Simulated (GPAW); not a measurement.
# 2H-CrSe2 monolayer: simulated STM images, part 2 of 2

Wanted: filled- and empty-state images of 2H-CrSe2 monolayer, with its work function.

GPAW 26.7.0; GPAW, PAW setups; layer in a repeated cell with vacuum, relaxation of atoms and in-plane cell (the session's first sound run).

So far. Step 2 (Relaxing the atoms): The relaxation lowered the energy of the cell by 0.0529 eV (energies extrapolated to zero smearing; the optimiser's log prints free energies). The largest force left on a free atom is 0.019 eV/Å.

## Step 3: The slab's potential (continued)

Level of this step: GPAW, PAW setups; slab in vacuum (GPAW).

Tip height over the top atom over a1 and a2. Sample bias 1.5 V, constant current at the mean current 4.0 Å over the top atom.

Values in Å, 15 rows by 15 columns:
```
3.996 3.995 3.994 3.994 3.994 3.997 3.999 3.999 3.999 3.997 3.994 3.994 3.994 3.995 3.996
3.994 3.994 3.995 3.996 3.999 3.999 3.997 3.997 3.999 3.999 3.996 3.995 3.994 3.994 3.994
3.993 3.994 3.996 4.002 4.006 3.998 3.994 3.998 4.006 4.002 3.996 3.994 3.993 3.994 3.994
3.994 3.994 3.999 4.006 4.002 3.993 3.993 4.002 4.006 3.999 3.994 3.994 3.997 4.000 3.997
3.996 3.997 3.999 3.998 3.993 3.989 3.993 3.998 3.999 3.997 3.996 4.002 4.012 4.012 4.002
4.001 3.999 3.997 3.994 3.993 3.993 3.994 3.997 3.999 4.001 4.005 4.015 4.020 4.015 4.005
4.006 3.999 3.997 3.998 4.002 3.998 3.997 3.999 4.006 4.008 4.011 4.016 4.016 4.011 4.008
4.006 3.999 3.999 4.006 4.006 3.999 3.999 4.006 4.010 4.009 4.008 4.008 4.008 4.009 4.010
4.001 3.997 3.999 4.002 3.999 3.997 4.001 4.008 4.009 4.005 4.001 4.001 4.005 4.009 4.008
3.996 3.994 3.996 3.996 3.994 3.996 4.005 4.011 4.008 4.001 3.998 4.001 4.008 4.011 4.005
3.994 3.994 3.995 3.994 3.994 4.002 4.015 4.016 4.008 4.001 4.001 4.008 4.016 4.015 4.002
3.993 3.994 3.994 3.993 3.997 4.012 4.020 4.016 4.008 4.005 4.008 4.016 4.020 4.012 3.997
3.994 3.995 3.994 3.994 4.000 4.012 4.015 4.011 4.009 4.009 4.011 4.015 4.012 4.000 3.994
3.996 3.996 3.994 3.994 3.997 4.002 4.005 4.008 4.010 4.008 4.005 4.002 3.997 3.994 3.994
3.996 3.996 3.994 3.993 3.994 3.996 4.001 4.006 4.006 4.001 3.996 3.994 3.993 3.994 3.996
```
Columns: a1 from 0 to 0.933; rows upwards: a2 from 0 to 0.933.

Local density of states summed over the bias window over a1 and a2. Sample bias 1.5 V, constant height 4.0 Å over the top atom.

Ten even steps from '_' (1.72 × 1e-5 arbitrary) to '@' (1.85 × 1e-5 arbitrary):
```
::::::..::----==----::..::::::
::::::----==----==----::::::::
....--==++--::--++==--....::::
..::--++==....==++--::..--==--
::--==--..__..--==--::==####==
==----::....::----==++%%@@%%++
++==----==----==++**##%%%%##**
++--==++++==--++**************
==----==----==****++====++****
::::----::::++##**==--==**##++
....::....==%%%%**====**%%%%==
..::::..--##@@%%**++**%%@@##--
::::::::==##%%##****##%%##==::
::::::::--==++******++==--::::
--::::....::==++++==::....::::
```
Columns: a1 from 0 to 0.933; rows upwards: a2 from 0 to 0.933.

The layer is gapped, so the Fermi level lies somewhere inside the gap, set by smearing and numerics, and these work functions are no property of the material; the band edges below the vacuum level are. The potential is flat to 2.3e-4 eV/Å where it is read, so the vacuum is wide enough.

## Step 4: A changed run

One more run, with changed settings.

Input file run.py:

```python
import json
import numpy as np
from ase import Atoms
from gpaw import GPAW, PW

slab = Atoms(
    ['Se', 'Cr', 'Se'],
    positions=[
        [0.00000, 1.85339, 7.00000],
        [-0.00000, 0.00000, 8.57473],
        [0.00000, 1.85339, 10.14948]],
    cell=[[3.21017, -0.0, 0.0], [-1.60508, 2.78008, 0.0], [0.0, 0.0, 17.1495]],
    pbc=[True, True, False])

slab.calc = GPAW(mode=PW(400), xc='pbe96', kpts={'size': (12, 12, 1), 'gamma': True},
                 occupations={'name': 'fermi-dirac', 'width': 0.05}, nbands='160%',
                 convergence={'density': 1e-05}, maxiter=50,
                 poissonsolver={'dipolelayer': 'xy'},
                 symmetry={'tolerance': 1e-3}, txt='slab.txt')
result = {}
energy = slab.get_potential_energy()
fermi = slab.calc.get_fermi_level()
v = slab.calc.get_electrostatic_potential().mean((0, 1)) - fermi
n = slab.calc.get_pseudo_density().mean((0, 1))
L = slab.cell[2, 2]
z = np.arange(len(v)) * L / len(v)
low, high = slab.positions[:, 2].min(), slab.positions[:, 2].max()
below, above = np.interp([low - 4.8, high + 4.8], z, v)
slopes = [np.interp(x, z, np.gradient(v, z)) for x in (low - 4.8, high + 4.8)]
eps = np.array([[slab.calc.get_eigenvalues(k, s) for k in range(len(slab.calc.get_ibz_k_points()))]
                for s in range(slab.calc.get_number_of_spins())]) - fermi
top, bottom = eps[eps < 0].max(), eps[eps > 0].min()
dipole = slab.get_dipole_moment()[2]
print(f'energy {energy:.4f} eV, Fermi level {fermi:.4f} eV, dipole {dipole:.5f} e A')
print(f'potential 4.8 A off the faces, from the Fermi level: lower {below:.4f} eV, upper {above:.4f} eV')
print(f'slope of the potential there: lower {slopes[0]:.5f}, upper {slopes[1]:.5f} eV/A')
print(f'nearest levels on the mesh: {top:.4f} and {bottom:.4f} eV')
print('magnetic moment', round(slab.get_magnetic_moment(), 3))
result.update(energy=energy, fermi=fermi, dipole=dipole, below=below, above=above, slopes=slopes, edges=[top, bottom],
              z=z.tolist(), v=v.tolist(), n=n.tolist(), positions=slab.positions.tolist(),
              forces=slab.get_forces(apply_constraint=False).tolist(), moments=slab.get_magnetic_moments().tolist())
json.dump(result, open('result.json', 'w'))
```

Command:

```sh
$ OMP_NUM_THREADS=1 OPENBLAS_NUM_THREADS=1 python run.py
```

The program printed:

```text
NameError: Unknown functional: pbe96.
```

Run time: 0.61 s. Hardware: 1 thread of Intel Xeon Platinum 8488C (Sapphire Rapids), shared host; peak memory 0.1 GiB.

The input was rejected at the start.

The program's message: “NameError: Unknown functional: pbe96.”

The change that led to it: xc = "pbe96".

## Step 5: Outcome

```
work function, both faces (Fermi level placed in the gap by the smearing)        : 4.91 eV
ionisation energy from the upper face (highest filled level on the mesh)         : 5.28 eV
electron affinity from the upper face (lowest empty Kohn-Sham level on the mesh) : 4.53 eV
dipole along the normal                                                          : 2.3e-5 e Å, near the numerical noise
corrugation at -2 V                                                              : 0.187 Å
corrugation at -1 V                                                              : 0.0971 Å as printed, 0.074 Å or less without short-wave noise
corrugation at 1.5 V                                                             : 0.0312 Å as printed, 0.020 Å or less without short-wave noise
```

In words: At -1 V and 1.5 V GPAW's map carries short-wave noise, which can't be real at this height: without waves under 1.5 Å it spans 0.074 Å against 0.097 Å printed and 0.020 Å against 0.031 Å printed. The reading below uses the filtered value, which may still be too high. The corrugation at constant current is largest at -2 V, where the tip height varies by 0.19 Å over the cell. Negative sample bias images filled states, positive bias empty ones. The levels nearest the Fermi level on the mesh lie 0.742 eV apart, so the slab is gapped there: the smearing puts the Fermi level inside the gap, and from either face the ionisation energy is the work function plus 0.37 eV. Both are Kohn-Sham levels on the mesh, and semilocal gaps are too small, so the affinity tends to come out too large and the ionisation energy too small. The images are of Tersoff-Hamann type: an s-wave tip, no tip-sample forces, heights closer than in a microscope. Biases count from a Fermi level whose place in the gap is arbitrary, so only their reach past the band edges has a meaning. The runs had no spin polarisation, so a magnetic state, which thin layers of d-metal atoms can have, wasn't tested. The layer's cell and atoms come from the relaxation; spin-orbit coupling and temperature are left out.

[Logs are printed without paths, hosts, clocks, repeated set-up lines and the standing remarks that a program may print on its own settings, such as how far it seeks lower states.]

[Hosts, paths, dates, database ids (printed as entryN), source tags and the programs' standing remarks are cut or masked in the printed files.]
